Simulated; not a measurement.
## Photoemission of amorphous Si3N4

Wanted: XPS lines and valence band of amorphous Si3N4, from a random start taken through short hot and cool dynamics.

Method: DFT, PBEsol, plane-wave PAW, scalar-relativistic; PAW set soft_1.

## (1) Starting point

The cell holds 42 atoms: 18 Si and 24 N. Its edges and angles: a = 7.840 Å, b = 7.840 Å, c = 7.840 Å, α = 90.0°, β = 90.0°, γ = 90.0°. How the cell was made: glass; density 2.9 g/cm³; hottest run set to 3500 K; random start, relaxed, three short dynamics runs, relaxed.

Coordinates:

```xyz
42
Lattice="7.8404 0.0000 0.0000 0.0000 7.8404 0.0000 0.0000 0.0000 7.8404" Properties=species:S:1:pos:R:3 pbc="T T T"
Si    4.9010    7.0345    6.0817
Si    1.7657    2.3534    6.8490
Si    0.0413    6.4388    6.2494
Si    3.6688    2.3759    2.1830
Si    1.9983    3.4896    3.9559
Si    4.8781    7.7539    1.6881
Si    1.2561    4.8026    0.3445
Si    7.1910    4.9334    4.0309
Si    5.8158    0.7174    4.2428
Si    2.9750    7.6738    4.6258
Si    6.8531    5.1920    1.0319
Si    4.2937    2.5259    5.8907
Si    7.1283    1.1844    7.3184
Si    0.2375    0.1585    1.9818
Si    4.4976    5.0081    4.7774
Si    6.9303    2.9431    5.5736
Si    4.1029    5.7302    0.6645
Si    6.9707    2.9569    2.0926
N     6.4922    6.4886    3.7138
N     0.4897    5.3543    1.9300
N     4.9474    1.5929    7.5429
N     0.5290    3.3159    6.0515
N     2.5201    6.0234    3.8267
N     2.2214    7.5402    0.2022
N     1.4406    1.2940    3.7191
N     2.1141    6.2131    1.4432
N     4.8385    3.1857    3.2741
N     6.5150    7.1747    7.7605
N     2.6322    4.0212    0.1463
N     6.6917    3.1617    0.0257
N     6.1702    1.9246    1.1171
N     4.9840    5.8053    2.9657
N     2.2581    2.3952    0.6038
N     0.4945    3.6520    1.6810
N     4.4867    3.9729    0.5889
N     0.9791    6.9370    3.7175
N     2.5081    0.3271    3.0750
N     2.5374    4.4778    5.8979
N     0.7942    1.9563    1.3617
N     5.9209    2.0059    3.1718
N     3.3934    1.0962    0.4786
N     5.9116    4.4259    5.2679
```

## (2) Relaxation

Random starting positions are first pushed apart, with loose settings.

The input, input.yaml:

```yaml
crystal:
  lattice:
    - [7.8404173681, 0.0, 0.0]
    - [0.0, 7.8404173681, 0.0]
    - [0.0, 0.0, 7.8404173681]
  atoms:
    - { symbol: Si, position: [0.6250954666, 0.897213801, 0.7756856902] }
    - { symbol: Si, position: [0.22520719, 0.3001662849, 0.8735534454] }
    - { symbol: Si, position: [0.0052653046, 0.8212284184, 0.7970694288] }
    - { symbol: Si, position: [0.4679349528, 0.3030324268, 0.2784256121] }
    - { symbol: Si, position: [0.2548695877, 0.4450763059, 0.504548259] }
    - { symbol: Si, position: [0.6221792294, 0.9889601477, 0.2153086982] }
    - { symbol: Si, position: [0.1602120339, 0.6125396043, 0.043942008] }
    - { symbol: Si, position: [0.9171677732, 0.6292262545, 0.5141176466] }
    - { symbol: Si, position: [0.7417709474, 0.0914956051, 0.5411438214] }
    - { symbol: Si, position: [0.3794461716, 0.9787478844, 0.589991693] }
    - { symbol: Si, position: [0.8740770261, 0.6622147383, 0.1316158158] }
    - { symbol: Si, position: [0.5476351992, 0.3221633098, 0.7513249199] }
    - { symbol: Si, position: [0.909179314, 0.1510622781, 0.9334193923] }
    - { symbol: Si, position: [0.0302888339, 0.0202155734, 0.252768678] }
    - { symbol: Si, position: [0.5736411795, 0.638749966, 0.6093342575] }
    - { symbol: Si, position: [0.8839224647, 0.375374017, 0.7108815532] }
    - { symbol: Si, position: [0.52329887, 0.7308488553, 0.0847578947] }
    - { symbol: Si, position: [0.8890728937, 0.3771387457, 0.266901142] }
    - { symbol: "N", position: [0.8280489173, 0.8275792479, 0.4736720131] }
    - { symbol: "N", position: [0.0624539129, 0.6829132554, 0.2461636596] }
    - { symbol: "N", position: [0.6310131824, 0.2031678416, 0.9620510752] }
    - { symbol: "N", position: [0.0674762606, 0.4229229129, 0.7718363113] }
    - { symbol: "N", position: [0.3214279404, 0.7682551534, 0.4880781359] }
    - { symbol: "N", position: [0.2833314054, 0.9617092749, 0.0257912926] }
    - { symbol: "N", position: [0.1837391183, 0.1650478394, 0.4743480252] }
    - { symbol: "N", position: [0.2696402227, 0.7924406058, 0.1840672215] }
    - { symbol: "N", position: [0.6171288331, 0.4063122699, 0.4175955692] }
    - { symbol: "N", position: [0.8309472126, 0.9150947467, 0.9898092514] }
    - { symbol: "N", position: [0.3357260392, 0.5128772399, 0.0186628749] }
    - { symbol: "N", position: [0.853492915, 0.4032533947, 0.0032767419] }
    - { symbol: "N", position: [0.7869673621, 0.2454758512, 0.1424802058] }
    - { symbol: "N", position: [0.6356741551, 0.7404286608, 0.3782616137] }
    - { symbol: "N", position: [0.2880065728, 0.3054911116, 0.0770172667] }
    - { symbol: "N", position: [0.0630657146, 0.465789163, 0.2143961311] }
    - { symbol: "N", position: [0.5722482908, 0.5067256648, 0.0751085387] }
    - { symbol: "N", position: [0.1248743824, 0.8847794579, 0.4741520378] }
    - { symbol: "N", position: [0.3198906623, 0.0417220586, 0.3922008341] }
    - { symbol: "N", position: [0.3236288616, 0.571122857, 0.7522445136] }
    - { symbol: "N", position: [0.1012928424, 0.2495194621, 0.1736811883] }
    - { symbol: "N", position: [0.7551807041, 0.2558381601, 0.4045484334] }
    - { symbol: "N", position: [0.4328039319, 0.1398176464, 0.0610371475] }
    - { symbol: "N", position: [0.7539931447, 0.5644999496, 0.671890648] }
kpoints:
  mp_grid: { grid: [1, 1, 1] }
scf:
  occupations: { method: fermi_dirac, width: 0.1 }
  n_extra_bands: 27
hamiltonian:
  xc: pbesol
  pseudopotentials: { kind: paw, paw: { folder: soft_1 }, xc_functional: pbe }
output:
  forces: true
basis:
  ecutwfc: 320
relax:
  f_tol: 0.2
  max_steps: 25
```

On the command line:

```
> dft run input.yaml --threads 8 --pin off --max-ram 23552MiB --backend cpu --events-out ev --progress --plain --runs-dir out
```

Numbers of over 12 decimals in the logs are rounded to 6 here.

The program printed:

```text
Warning: basis.ecutwfc = 320 eV is below the records' recommended 420 eV, and the density's cutoff is lower with it unless basis.ecutrho_ratio is high enough to keep the records' density cutoff: compare with a run at a higher cutoff
scf.n_extra_bands = 27 over 96 filled bands (N_el = 192.0): the run solves 123 bands
Engine: dft, aarch64-unknown-linux-gnu
Pseudopotentials: kind: paw
Pseudopotential: Si, paw, valence charge 4, recommended cutoff 420 eV (normal), soft_1/Si.paw
Pseudopotential: N, paw, valence charge 5, recommended cutoff 420 eV (normal), soft_1/N.paw
Functional definition: PBEsol
  exchange = pbesol_x
  correlation = pbesol_c
Crystal: 42 atoms, lattice volume = 481.967 Å³
Basis set: ecut = 320 eV, 6235 PW (Γ), exchange–correlation on 96×96×96 points (8 copies of the dense FFT grid, shifted against one another)
Bands: 123, of which v1, the nominal top of the filled ones, is band 96 counted from 1 (95 counted from 0)
Symmetry: 1 space group operations
Space group: P1 (ITA 1), of the structure as read, at distance tolerance 7.8e-5 Å
k-points: 1
Non-local potential: Si, projectors of the file, l = 0: 2, l = 1: 2, l = 2: 1
Non-local potential: N, projectors of the file, l = 0: 2, l = 1: 2, l = 2: 1
PAW form: soft (Blöchl's): semilocal exchange-correlation on the pseudo side does not see the compensation charge
PAW frozen core: Si, regenerated for the run's functional, and the local potential with it (the file was generated under x = pbe(κ = 0.804, μ = 0.219515), c = pbe(β = 0.066725))
PAW frozen core: N, regenerated for the run's functional, and the local potential with it (the file was generated under x = pbe(κ = 0.804, μ = 0.219515), c = pbe(β = 0.066725))
PAW one-centre angular grid: Si, 110 points (default); XC on 64 Gauss nodes
PAW one-centre angular grid: N, 110 points (default); XC on 64 Gauss nodes
Initial density: superposition of atomic densities (chi_scale 0.1, normalization cell, long waves kept (reshape's long-wave potential 0.82 eV rms))
Initial wavefunctions: pseudopotential atomic-orbital guess
Functional: x = pbesol(κ = 0.804, μ = 0.123457), c = pbesol(β = 0.046)
SCF iter   1: F=—  HF=-20225.828854 eV  |F-HF|=—  |Δ(HF+E_count)|=         —  Δρ=1.08e-1  dr2=1.53e2  ethr=3.10e-3  ⟨swp⟩=8.0  Hψ=580  notcnv=0
preconditioner: auto → Kerker (q_TF=auto, 2.340 Å⁻¹)  [metal: Δε(μ)=0.159 eV  Ē_g=9.303 eV  σ=0.100 eV  W_gap=0.38  n_scr=92 (ndim 8)  ℏωp=23.4 eV  f_vac=0.000  D(μ)=14.42/eV (n_scr^D=92)]
SCF iter   2: F=—  HF=-20212.588071 eV  |F-HF|=—  |Δ(HF+E_count)|=    1.32e1  Δρ=5.03e-2  dr2=4.11e1  ethr=3.10e-3  ⟨swp⟩=3.0  Hψ=281  notcnv=0
SCF iter   3: F=—  HF=-20207.634692 eV  |F-HF|=—  |Δ(HF+E_count)|=    4.95e0  Δρ=1.49e-2  dr2=2.14e0  ethr=3.10e-3  ⟨swp⟩=5.0  Hψ=388  notcnv=0
[...]
relax step   5: F+E_penalty+E_count = -20241.81121864 eV  Δ(F+E_penalty+E_count) = -6.579e0 eV  max|allowed force component| = 7.214e0 eV/Å  Δτ_max = 0.1916 Å  (6 SCF iters, dr2 threshold 1.00e-4 eV, accepted)
relax step  10: F+E_penalty+E_count = -20257.26637180 eV  Δ(F+E_penalty+E_count) = -1.815e0 eV  max|allowed force component| = 1.747e0 eV/Å  Δτ_max = 0.1940 Å  (6 SCF iters, dr2 threshold 1.00e-4 eV, accepted)
relax step  15: F+E_penalty+E_count = -20263.13618884 eV  Δ(F+E_penalty+E_count) = -9.432e-1 eV  max|allowed force component| = 8.118e-1 eV/Å  Δτ_max = 0.1954 Å  (6 SCF iters, dr2 threshold 1.00e-4 eV, accepted)
relax step  20: F+E_penalty+E_count = -20264.96961609 eV  Δ(F+E_penalty+E_count) = -2.912e-1 eV  max|allowed force component| = 6.153e-1 eV/Å  Δτ_max = 0.1872 Å  (7 SCF iters, dr2 threshold 9.80e-5 eV, accepted)
relax step  25: F+E_penalty+E_count = -20266.71574888 eV  Δ(F+E_penalty+E_count) = -3.265e-1 eV  max|allowed force component| = 5.091e-1 eV/Å  Δτ_max = 0.2000 Å  (11 SCF iters, accepted)
Step failed. What follows is not a result of the run: it is the report of the last solve that finished, which converged after 11 SCF iterations.
Free energy (F): -20266.715749 eV
Harris-Foulkes:  -20266.715749 eV  (|F-HF|=5.34e-9)
Internal energy: -20266.673310 eV  (E = F + TS)
E sigma→0 (E₀):  -20266.694529 eV
Entropy (-TS):   -0.042439 eV (-1.010 meV/atom)
Fermi energy:    8.728714 eV
--- Per-component energies (eV) ---
  E_band       = 5.092154
  E_kinetic    = 3884.771123
  E_local      = -7498.626824  (includes V_loc(G=0)·N_el)
  E_nonlocal   = 1223.027413
  E_hartree    = 2787.284604
  E_xc         = -2430.765477
  E_vxc        = -2674.227402  (∫ρ·V_xc dr)
  E_paw        = -11905.017222  (= ΣΔE_a)
  E_vpaw       = -504.473180  (= ΣTr[D̂ρ^β])
  E_aug_tail   = 0.055542  (compensation charges beyond the density's cutoff)
  E_ewald      = -6328.644932
  E_core_change = 1.242464  (= ΣΔE_core)
  E_smearing   = -0.042439  (= −TS)
  E_closure    = 0.000000  (closes the sum)
  Σ components = -20266.715749   (vs F -20266.715749, Δ=0.00e0)
--- Forces (eV/Å), atoms counted from 1 ---
  atom   1  Si    -0.00184491     0.50905144    -0.28369700
  atom   2  Si    -0.03860920    -0.06782067    -0.36109424
  atom   3  Si     0.08284545    -0.07305369    -0.01462873
  atom   4  Si     0.07023968     0.00870337    -0.29085828
  atom   5  Si    -0.03537946     0.03255685     0.10376210
  atom   6  Si    -0.21590363    -0.03390815    -0.06769709
  atom   7  Si    -0.12276752    -0.33281321    -0.46415536
  atom   8  Si     0.09268394     0.30775750     0.00896275
[...]
atom  39  N      0.20004938     0.11594710    -0.26477116
  atom  40  N      0.08892296     0.09063604     0.12249325
  atom  41  N      0.09133717    -0.13749433    -0.10875871
  atom  42  N     -0.26739210    -0.13925607     0.02727665
  max |Σ_I F_I| component: 6.50e-5 eV/Å
End of that report.
Error: geometry relaxation did not converge after 25 steps: max|allowed force component| = 5.09e-1 eV/Å (threshold 2.0e-1). Raise `relax.max_steps` over both its present limit and 25, loosen `relax.f_tol`, or start from a geometry closer to equilibrium. Where this run's directory can be resumed (`checkpoint.write`), a resume goes on for up to `relax.max_steps` more
```

The job ended after 29 s (8 threads of Arm Neoverse N1, shared host; peak memory 0.43 GiB).

The run stopped before the relaxation met all its tests.

The program's message: “Error: geometry relaxation did not converge after 25 steps: max|allowed force component| = 5.09e-1 eV/Å (threshold 2.0e-1). Raise `relax.max_steps` over both its present limit and 25, loosen `relax.f_ …”

(Continued in part 2 of 8.)

[Logs are printed without paths, hosts, clocks, repeated set-up lines and the standing remarks that a program may print on its own settings, such as how far it seeks lower states.]

[Hosts, paths, dates, database ids (printed as entryN), source tags and the programs' standing remarks are cut or masked in the printed files.]

[Maps of the electrostatic potential energy from the program leave out the sawtooth potential of an applied field or a dipole correction, so their vacuum need not be flat; work functions include it.]
